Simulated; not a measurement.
**HCl (I4/mmm): a soft mode frozen in**

Wanted: the energy along a soft mode of HCl (I4/mmm) and the structure at the end.

Method: DFT PBEsol, scalar-relativistic, plane waves, PAW.

The database entry behind the starting cell is an old determination (1933), so it need not match the best structure at ambient conditions.

## (1) Starting point

Symmetry: I4/mmm, No. 139, tetragonal system. The conventional cell has a = 5.328 Å, b = 5.328 Å, c = 3.067 Å, α = 90.00°, β = 90.00°, γ = 90.00°. H has 2 Cl at 1.53 Å nearest. Nearest to Cl lie 2 H at 1.53 Å. Farther neighbours and most contacts between anions are not listed.

Coordinates:

```cif
data_structure
_symmetry_space_group_name_H-M 'I4/mmm'
_symmetry_Int_Tables_number 139
_cell_length_a 5.3283
_cell_length_b 5.3283
_cell_length_c 3.0671
_cell_angle_alpha 90.000
_cell_angle_beta 90.000
_cell_angle_gamma 90.000
_cell_volume 87.08
loop_
_atom_site_label
_atom_site_type_symbol
_atom_site_symmetry_multiplicity
_atom_site_Wyckoff_symbol
_atom_site_fract_x
_atom_site_fract_y
_atom_site_fract_z
_atom_site_occupancy
H1 H 2 a 0.00000 0.00000 0.00000 1
Cl1 Cl 2 b 0.00000 0.00000 0.50000 1
```

## (2) The dispersion

The cell comes from relaxations at this level that are not shown. Stability and thermal properties need the whole zone. Linear response on a 2×2×2 q mesh gives force constants as far as a supercell of that size would, and the tensors from the zone-centre run are typed in so that the long-range dipole term is interpolated apart.

The input, input.yaml:

```yaml
crystal:
  lattice:
    - [0.0, 3.7676009632, 3.7677657129]
    - [1.5335275155, 0.0, 3.7677657129]
    - [1.5335275155, 3.7676009632, 0.0]
  atoms:
    - { symbol: H, position: [0.0, 0.0, 0.0] }
    - { symbol: Cl, position: [0.5, 0.5, 0.5] }
kpoints:
  mp_grid: { grid: [8, 8, 8] }
hamiltonian:
  xc: pbesol
scf:
  occupations: { method: fixed }
output:
  eigenvalues: true
phonons:
  method: dfpt
  qmesh: [2, 2, 2]
  temperatures: { t_max: 1000, t_step: 50 }
  qpath:
    path:
      - [[0.0, 0.0, 0.0], [-0.49997814, 1.093e-05, -0.49998907], [4.373e-05, 0.50002186, -0.49997814], [0.0, 0.0, 0.0], [0.0, 0.33283318, 0.33283318]]
      - [[4.373e-05, 0.66718868, -0.33281132], [4.373e-05, 0.50002186, -0.49997814]]
      - [[-0.49997814, 1.093e-05, -0.49998907], [-0.49997814, 0.25001093, -0.24998907], [2.186e-05, 0.50001093, 1.093e-05], [0.0, 0.0, 0.0]]
    npoints: 10
  non_analytic_term:
    high_frequency_dielectric_tensor: [[7.5537, 0.0, 0.0], [0.0, 1.8863, 0.0], [0.0, 0.0, 1.8862]]
    born_effective_charges:
      - { species: H, tensor: [[6.1223, 0.0, 0.0], [0.0, 0.2548, 0.0], [0.0, 0.0, 0.255]] }
      - { species: Cl, tensor: [[-6.1223, 0.0, 0.0], [0.0, -0.2548, 0.0], [0.0, 0.0, -0.255]] }
    source: "zone-centre run at this cell"
```

On the command line:

```
$ dft run input.yaml --threads 4 --pin off --max-ram 7168MiB --backend cpu --events-out ev --progress --plain --runs-dir out
```

Numbers of over 12 decimals in the logs are rounded to 6 here.

Output:

```text
Warning: 8 symmetry operations that the atoms keep within the bar at which the run's group was sought (crystal.symmetry.tolerance 1.0e-5, or twice it) were not taken beside the 8 unitary ones that the detection took (of a slab, those that keep its plane). If the more symmetric cell is meant, write the vectors of crystal.lattice to more decimals, or, with the positions in fractional coordinates, give it by lengths and [...]
Engine: dft, aarch64-unknown-linux-gnu
Pseudopotentials: kind: paw
Pseudopotential: H, paw, valence charge 1, recommended cutoff 420 eV (normal), H.paw
Pseudopotential: Cl, paw, valence charge 7, recommended cutoff 420 eV (normal), Cl.paw
Functional definition: PBEsol
  exchange = pbesol_x
  correlation = pbesol_c
Crystal: 2 atoms, lattice volume = 43.538 Å³
Basis set: ecut = 420 eV, 821 PW (Γ), exchange–correlation on 72×72×72 points (8 copies of the dense FFT grid, shifted against one another)
Bands: 8, of which v1, the nominal top of the filled ones, is band 4 counted from 1 (3 counted from 0)
Symmetry: 8 space group operations
k-points: 95 of 512
Non-local potential: H, projectors of the file, l = 0: 2, l = 1: 1
Non-local potential: Cl, projectors of the file, l = 0: 2, l = 1: 2, l = 2: 2
PAW form: soft (Blöchl's): semilocal exchange-correlation on the pseudo side does not see the compensation charge
PAW frozen core: Cl, regenerated for the run's functional, and the local potential with it (the file was generated under x = pbe(κ = 0.804, μ = 0.219515), c = pbe(β = 0.066725))
PAW one-centre angular grid: H, 110 points (default); XC on 64 Gauss nodes
PAW one-centre angular grid: Cl, 110 points (default); XC on 64 Gauss nodes
Initial density: superposition of atomic densities (neutral atoms: chi_scale 0, normalization atom), corrected by the library's trained network
Initial wavefunctions: pseudopotential atomic-orbital guess
Functional: x = pbesol(κ = 0.804, μ = 0.123457), c = pbesol(β = 0.046)
SCF iter   1: F=—  HF=-1076.903354 eV  |F-HF|=—  |Δ(HF+E_count)|=         —  Δρ=6.73e-3  dr2=9.03e-3  ethr=1.77e-3  ⟨swp⟩=5.2  Hψ=5361  notcnv=0  defer=168
preconditioner: auto → none  [insulator: Δε(μ)=2.950 eV  Ē_g=14.930 eV  n_scr=4 (ndim 8)  ℏωp=15.9 eV  f_vac=0.179  ε∞_Penn≈2.1]
SCF iter   2: F=—  HF=-1076.902055 eV  |F-HF|=—  |Δ(HF+E_count)|=   1.30e-3  Δρ=2.81e-3  dr2=1.54e-3  ethr=1.13e-4  ⟨swp⟩=2.0  Hψ=1710  notcnv=0  defer=189
SCF iter   3: F=—  HF=-1076.902015 eV  |F-HF|=—  |Δ(HF+E_count)|=   4.02e-5  Δρ=4.28e-4  dr2=7.06e-5  ethr=1.92e-5  ⟨swp⟩=3.0  Hψ=1299  notcnv=0  defer=190
SCF iter   4: F=—  HF=-1076.901999 eV  |F-HF|=—  |Δ(HF+E_count)|=   1.58e-5  Δρ=7.36e-5  dr2=1.22e-6  ethr=8.83e-7  ⟨swp⟩=2.6  Hψ=1239  notcnv=0  defer=119
SCF iter   5: F=—  HF=-1076.902001 eV  |F-HF|=—  |Δ(HF+E_count)|=   2.08e-6  Δρ=1.24e-5  dr2=6.53e-8  ethr=1.52e-8  ⟨swp⟩=2.6  Hψ=1148  notcnv=0  defer=11
SCF iter   6: F=—  HF=-1076.902002 eV  |F-HF|=—  |Δ(HF+E_count)|=   1.76e-7  Δρ=3.20e-6  dr2=4.01e-9  ethr=8.16e-10  ⟨swp⟩=2.4  Hψ=1118  notcnv=0  defer=34
SCF iter   7: F=-1076.902002 eV  HF=-1076.902002 eV  |F-HF|=2.50e-12  |Δ(HF+E_count)|=  7.31e-10  Δρ=1.39e-7  dr2=8.28e-12  ethr=1.00e-12  ⟨swp⟩=7.5  Hψ=5637  notcnv=0
SCF 1 converged in 7 iterations: F = -1076.902002 eV  dr2 = 8.28e-12
  greatest PAW one-centre occupation: 0.897 electrons in one spin orbital (limit 2), on the Cl atom at site 1 (counted from 0), in its partial waves of l = 0
NSCF: frozen V_eff on 95 k-points
NSCF: frozen V_eff on 95 k-points
DFPT response loops at q = (0, 0, 0) (fractional): preconditioner auto → none (the input reference at scf.mixing.eps_inf says where Resta's filter doesn't serve); β = 0.50; Broyden in place of MSR1
NSCF: frozen V_eff on 520 k-points
DFPT response loops at q = (0, 0, -0.5) (fractional): mixed as the last ones told, above
NSCF: frozen V_eff on 190 k-points
DFPT response loops at q = (0, -0.5, -0.5) (fractional): mixed as the last ones told, above
NSCF: frozen V_eff on 190 k-points
DFPT response loops at q = (-0.5, 0, -0.5) (fractional): mixed as the last ones told, above
NSCF: frozen V_eff on 190 k-points
DFPT response loops at q = (-0.5, -0.5, 0) (fractional): mixed as the last ones told, above
WARN: phonons: 468 modes above zero would be rigid motions if what is in doubt were free, and are counted in the zero-point energy, free energy, entropy and heat capacity. With what each adds to F at 1000 K, by the weight of its row in the mesh: 2.91 cm⁻¹ (-0.000 eV; rigid weight 1.000, of which rotation 0.000), 3.38 cm⁻¹ (-0.000 eV; rigid weight 1.000, of which rotation 0.000), 5.20 cm⁻¹ (-0.000 eV; rigid weight 1.000, of which rotation 0.000), 5.97 cm⁻¹ (-0.000 eV; rigid weight 1.000, of which rotation 0.000), 6.01 cm⁻¹ (-0.000 eV; rigid weight 1.000, of which rotation 0.000), 6.97 cm⁻¹ (-0.000 eV; [rest of the remark cut]
SCF converged after 7 iterations
Free energy (F): -1076.902002 eV
Harris-Foulkes:  -1076.902002 eV  (|F-HF|=2.50e-12)
Internal energy: -1076.902002 eV  (E = F + TS)
E sigma→0 (E₀):  -1076.902002 eV
Fermi energy:    -2.491264 eV
--- Per-component energies (eV) ---
  E_band       = -57.671394
  E_kinetic    = 172.396009
  E_local      = -364.516101  (includes V_loc(G=0)·N_el)
  E_nonlocal   = 30.325592
  E_hartree    = 116.638048
  E_xc         = -113.551365
  E_vxc        = -131.195478  (∫ρ·V_xc dr)
  E_paw        = -642.336245  (= ΣΔE_a)
  E_vpaw       = 2.043250  (= ΣTr[D̂ρ^β])
  E_aug_tail   = -0.000755  (compensation charges beyond the density's cutoff)
  E_ewald      = -275.935617
  E_core_change = 0.078432  (= ΣΔE_core)
  E_smearing   = -0.000000  (= −TS)
  E_closure    = 0.000000  (closes the sum)
  Σ components = -1076.902002   (vs F -1076.902002, Δ=0.00e0)
--- Band table (eV; the first three rows and the last of 95) ---
  k-point 0: bands = ["-16.8257", "-2.9151", "-2.9150", "-2.8520", "0.6170", "4.3209", "8.1562", "13.3820"]
  k-point 1: bands = ["-16.6408", "-4.6544", "-2.8893", "-2.8721", "2.7701", "4.7514", "8.4383", "11.5722"]
  k-point 2: bands = ["-16.1242", "-7.0916", "-2.8008", "-2.7558", "5.5629", "6.5342", "8.5395", "9.6307"]
  k-point 94: bands = ["-16.7225", "-4.0710", "-2.9090", "-2.8031", "0.5121", "7.0813", "8.0160", "10.7348"]
--- Phonons (Γ-DFPT): 6 representative perturbations + reference (Σ response iterations 24) ---
  ASR residual: 1.990e-4 → 0.000e0 eV/Å²; symmetrization residual: 3.774e-7 eV/Å²
  ASR residual per site (eV/Å²): 7.06e-5 1.99e-4
  Γ frequencies (cm⁻¹): -1973.84 -910.98 -910.98 0.00 0.00 0.00
--- Phonons (arbitrary-q DFPT): 5 irreducible q on the 2×2×2 mesh ---
  q = [0.0000, 0.0000, 0.0000] (star 1, of the zone-centre solve; hermiticity 5.38e-8, symmetrization 4.72e-15): -1973.84 -910.98 -910.98 -0.00 -0.00 0.00
  q = [0.0000, 0.0000, -0.5000] (star 4, 6 solved perturbations on 260 of 512 k-point pairs; hermiticity 1.64e-8, symmetrization 3.25e-15): -165.11 -164.67 455.54 647.56 653.25 1868.85
  q = [0.0000, -0.5000, -0.5000] (star 1, 6 solved perturbations on 95 of 512 k-point pairs; hermiticity 7.81e-8, symmetrization 6.42e-14): -1973.84 -897.21 -897.21 36.46 36.47 40.38
  q = [-0.5000, 0.0000, -0.5000] (star 1, 6 solved perturbations on 95 of 512 k-point pairs; hermiticity 6.48e-8, symmetrization 2.99e-11): -1973.85 -912.67 -888.85 -5.80 28.16 36.44
  q = [-0.5000, -0.5000, 0.0000] (star 1, 6 solved perturbations on 95 of 512 k-point pairs; hermiticity 6.54e-8, symmetrization 5.66e-11): -1973.85 -912.67 -888.85 -5.80 28.16 36.42
  sum rule: each row above includes the acoustic sum rule's correction from the zone centre's row sums; it moved no ω² by more than (4.36 cm⁻¹)²
  mesh force constants: q→R imaginary residual 1.38e-49; ASR residual 1.990e-4 → 0.000e0 eV/Å²; symmetrization residual 1.421e-14 eV/Å²
  interpolated dispersion: 84 rows × 6 modes
  density of states and harmonic sums: on the 24×24×24 q-mesh, interpolated from the force constants of a 2×2×2 supercell (with the dipole–dipole term of supplied tensors)
  largest difference from the sums on the solved wave vectors: F 1.43e-1 eV, S 2.17e-4 and C_V 7.94e-5 eV/K
  zero-point energy: 0.120363 eV/cell   skipped modes (ω ≤ 0): 4575, of them read as no rigid motion or as one in doubt: 4572 (2.288e0 modes/cell left out, lowest -1973.85 cm⁻¹)   rigid motions above zero, counted: 468   left out of the sums: 3.81e-1 of the cell's modes: C_V's classical limit lies that fraction below 3 k_B per atom; for a crystal, a wire or a layer, F and S can be off by more, and a phonons.interpolated_qmesh denser along its periods is the remedy for the sampling
```

Run time: 29 s. Hardware: 4 threads of Arm Neoverse V2, shared host; peak memory 0.59 GiB; 1.8 min of CPU time.

In the SCF lines HF is the Harris–Foulkes energy and dr2 the Hartree energy of the density residual, in eV; the loop may stop once dr2 is under the threshold and the program's other checks hold. Hψ counts applications of the Hamiltonian.

Numbers from this step:

```yaml
gap_on_the_k_mesh: 2.888 eV
volume_per_atom: 21.77 Å³
sum_rule_residual_before_enforcement: 1.99e-4 eV/Å²
lowest_frequency_on_the_path: -1974 cm⁻¹
point_group: mmm
highest_frequency_on_the_path_or_at_a_solved_wavevector: 1945 cm⁻¹
highest_optical_mode_at_the_zone_centre_no_lo_to_term: -911.0 cm⁻¹
lowest_optical_zone_centre_mode: -1974 cm⁻¹
lowest_mode_on_the_q_mesh_acoustic_modes_at_gamma_apart: -1974 cm⁻¹
```

Frequencies (cm⁻¹) solved at each irreducible wavevector; negative means imaginary. Frequencies by wavevector, by row:

```csv
q in reciprocal lattice units,star,mode 1,mode 2,mode 3,mode 4,mode 5,mode 6
0 0 0,1,-1974,-911,-911,0,0,0
0 0 -0.5,4,-165.1,-164.7,455.5,647.6,653.2,1869
0 -0.5 -0.5,1,-1974,-897.2,-897.2,36.5,36.5,40.4
-0.5 0 -0.5,1,-1974,-912.7,-888.9,-5.8,28.2,36.4
-0.5 -0.5 0,1,-1974,-912.7,-888.9,-5.8,28.2,36.4
```

Interpolated from a 2×2×2 q mesh, rough between the solved points, with the LO-TO term (at Γ the limit along the path; where Γ stands inside the path, tables give the limit on arrival). The phonon branches at the labelled points (cm⁻¹):

```csv
point,branch 1,branch 2,branch 3,branch 4,branch 5,branch 6
Γ,-1974,-911,-889,0,0,0
halfway,-1974,-912,-889,-4,20,26
X,-1974,-913,-889,-6,28,36
halfway,-1974,-904,-894,26,35,36
M,-1974,-897,-897,36,36,40
halfway,-1974,-908,-891,21,28,29
Γ,-1974,-911,-889,0,0,0
halfway,-235,-235,303,377,377,1945
Z,-228,-228,309,386,386,1786
jump to Z0,-228,-228,309,386,386,1786
halfway,-716,-716,-146,70,70,321
M,-1974,-897,-897,36,36,40
jump to X,-1974,-913,-889,-6,28,36
halfway,-491,-484,138,142,186,1628
P,-165,-165,455,650,650,1868
halfway,-165,-165,456,649,652,1868
N,-165,-165,456,648,653,1869
halfway,-490,-487,138,138,188,1823
Γ,-913,-911,0,0,0,1181
```

The phonon branches as a text plot (rows in cm⁻¹; labels by their first letter):

```
   1863 |                       ********         ************
   1700 |                      *                *            *
   1537 |                               *                     *
   1373 |                     *                                *
   1210 |                                      *                *
   1047 |                                *
    884 |
    720 |                           **              *****
    557 |                          *  *           **     **
    394 |                         ******         **********
    230 |                        **    **       *          **
     67 |************************        ********           *****
    -96 |                           **             *******
   -259 |                         **  **         **       **
   -423 |                        *      *       *           *
   -586 |                       *        *     *             *
   -749 |                      *          *   *               *
   -913 |**********************            ****                **
  -1076 |                                 *
  -1239 |                                     *
  -1402 |
  -1566 |
  -1729 |                                  * *
  -1892 |*********************              *
         Γ     X     M       Γ        Z|Z  M|X      P   N       Γ
```

Symmetry leaves 5 wavevectors to solve. The lowest mode among them, the acoustic zeros apart, lies at q = (-0.5, 0, -0.5) and is imaginary, 1973.8i cm⁻¹, so the energy falls along it.

## (3) The mode frozen in, largest atomic shift 0 Å

The mode followed lies at q = (-0.5, -0.5, 0) with frequency 1973.9i cm⁻¹, the softest among the wavevectors solved. At small amplitude the distorted cell has space group no. 63 by a symmetry search on the positions. The undistorted cell that holds it gives the zero of energy on the same k mesh.

System of this step: HCl. Symmetry: I4/mmm, No. 139, tetragonal system. Conventional cell: a = 5.328 Å, b = 5.328 Å, c = 3.067 Å, α = 90.00°, β = 90.00°, γ = 90.00°. Nearest to H lie 2 Cl at 1.53 Å. Nearest to Cl lie 2 H at 1.53 Å. Farther neighbours and most contacts between anions are not listed.

The input, input.yaml:

```yaml
crystal:
  lattice:
    - [3.067055031, 0.0, 0.0]
    - [1.5335275155, -3.7676009632, 0.0]
    - [0.0, 0.0, -7.5355314257]
  atoms:
    - { symbol: H, position: [0.0, 0.0, 1.0] }
    - { symbol: H, position: [0.5, 0.0, 0.5] }
    - { symbol: Cl, position: [0.5, 0.0, 0.0] }
    - { symbol: Cl, position: [1.0, 0.0, 0.5] }
kpoints:
  mp_grid: { grid: [8, 8, 4] }
hamiltonian:
  xc: pbesol
scf:
  occupations: { method: gaussian, width: 0.02 }
output:
  forces: true
  stress: true
  eigenvalues: true
```

Output:

```text
[...]
Crystal: 4 atoms, lattice volume = 87.076 Å³
Basis set: ecut = 420 eV, 1669 PW (Γ), exchange–correlation on 48×60×108 points (8 copies of the dense FFT grid, shifted against one another)
Bands: 12, of which v1, the nominal top of the filled ones, is band 8 counted from 1 (7 counted from 0)
Symmetry: 16 space group operations
[...]
k-points: 63 of 256
[...]
--- Band table (eV; the first three rows and the last of 63) ---
  k-point 0: bands = [... 4 lower, -2.9149, -2.9090, -2.8520, -2.8031, 0.5121, 0.6169, 4.3209, 7.0813]
  k-point 1: bands = [... 4 lower, -2.9007, -2.8989, -2.8604, -2.8198, 0.5271, 0.6010, 4.6506, 6.4196]
  k-point 2: bands = [... 4 lower, -2.8807, -2.8807, -2.8597, -2.8597, 0.5638, 0.5638, 5.4551, 5.4551]
  k-point 62: bands = [... 4 lower, -2.5983, -2.5983, -2.5808, -2.5808, 6.5603, 6.5603, 7.0511, 7.0511]
[key lines of the parts left out:]
SCF converged after 6 iterations
Free energy (F): -2153.803993 eV
Fermi energy:    -1.039424 eV
P = ⅓ Tr σ = -0.0012 GPa (-0.012 kbar)
```

Run time: 0.9 s. Hardware: 4 threads; peak memory 0.36 GiB; 3.2 s of CPU time.

Numbers from this step:

```
pressure                         : -0.001238 GPa
gap on the k-mesh                : 2.873 eV
energy from the undistorted cell : 0 meV/atom
```

At this level the gap is 2.87 eV on the k-mesh of the self-consistent run, which can miss the band edges.

## (4) The mode frozen in, largest atomic shift 0.22 Å

The atoms are moved along the unstable eigenvector, the largest shift by 0.22 Å, with the cell fixed.

input.yaml, the sections that differ from step 3:

```yaml
crystal:
  lattice:
    - [3.067055031, 0.0, 0.0]
    - [1.5335275155, -3.7676009632, 0.0]
    - [0.0, 0.0, -7.5355314257]
  atoms:
    - { symbol: H, position: [0.0717300465, 0.0, 1.0] }
    - { symbol: H, position: [0.4282699535, 0.0, 0.5] }
    - { symbol: Cl, position: [0.497958342, 0.0, 0.0] }
    - { symbol: Cl, position: [1.002041658, 0.0, 0.5] }
# kpoints, hamiltonian, scf, output: as in step 3
```

Output:

```text
[...]
Crystal: 4 atoms, lattice volume = 87.076 Å³
Basis set: ecut = 420 eV, 1669 PW (Γ), exchange–correlation on 48×60×108 points (8 copies of the dense FFT grid, shifted against one another)
Bands: 12, of which v1, the nominal top of the filled ones, is band 8 counted from 1 (7 counted from 0)
Symmetry: 8 space group operations
[...]
k-points: 63 of 256
[...]
--- Band table (eV; the first three rows and the last of 63) ---
  k-point 0: bands = [... 4 lower, -3.8770, -2.9521, -2.9521, -2.8412, 1.9924, 2.0954, 4.2881, 7.0490]
  k-point 1: bands = [... 4 lower, -3.8696, -3.1476, -2.9362, -2.8578, 2.0072, 2.0801, 4.6163, 6.3856]
  k-point 2: bands = [... 4 lower, -3.5692, -3.5692, -2.8973, -2.8973, 2.0434, 2.0434, 5.4195, 5.4195]
  k-point 62: bands = [... 4 lower, -2.6517, -2.6517, -2.6352, -2.6352, 6.5959, 6.5959, 7.1120, 7.1120]
[key lines of the parts left out:]
SCF converged after 6 iterations
Free energy (F): -2154.109376 eV
Fermi energy:    -0.337057 eV
P = ⅓ Tr σ = 3.8574 GPa (38.574 kbar)
```

Run time: 0.95 s. Hardware: 4 threads; peak memory 0.36 GiB.

This step gave:

* pressure: 3.857 GPa
* gap on the k-mesh: 4.381 eV
* energy from the undistorted cell: -76.35 meV/atom

The energy, extrapolated to zero smearing, is -76.35 meV/atom against the undistorted cell.

The run ends at a pressure of 3.86 GPa, with forces up to 0.016 eV/Å.

## (5) Energy along the mode, all amplitudes (two of the runs are shown above)

An imaginary frequency means negative curvature, so the energy should fall and then rise again as anharmonic terms take over.

This step gave:

| Property | Result |
| --- | --- |
| depth at the lowest point sampled | 76.35 meV/atom |
| largest atomic shift at that point | 0.22 Å |

Table of energy from the parent by largest atomic shift:

```csv
largest atomic shift (Å),energy from the parent (meV/atom)
0.000,0
0.040,-5.77
0.080,-21.3
0.140,-52.2
0.220,-76.3
0.320,-3.14
0.450,474
```

Displacement at unit largest shift by atom:

```csv
atom,x (Å),y (Å),z (Å),size
H1,1.00,0.00,0.00,1.00
H2,-1.00,0.00,0.00,1.00
Cl3,-0.03,0.00,0.00,0.03
Cl4,0.03,0.00,0.00,0.03
```

The lowest of the steps tried is at 0.22 Å, 76.3 meV/atom below the parent; the bottom of the well need not coincide with a step.

(Part 1 of 3 ends here.)

[Logs are printed without paths, hosts, clocks, repeated set-up lines and the standing remarks that a program may print on its own settings, such as how far it seeks lower states.]

[Hosts, paths, dates, database ids (printed as entryN), source tags and the programs' standing remarks are cut or masked in the printed files.]
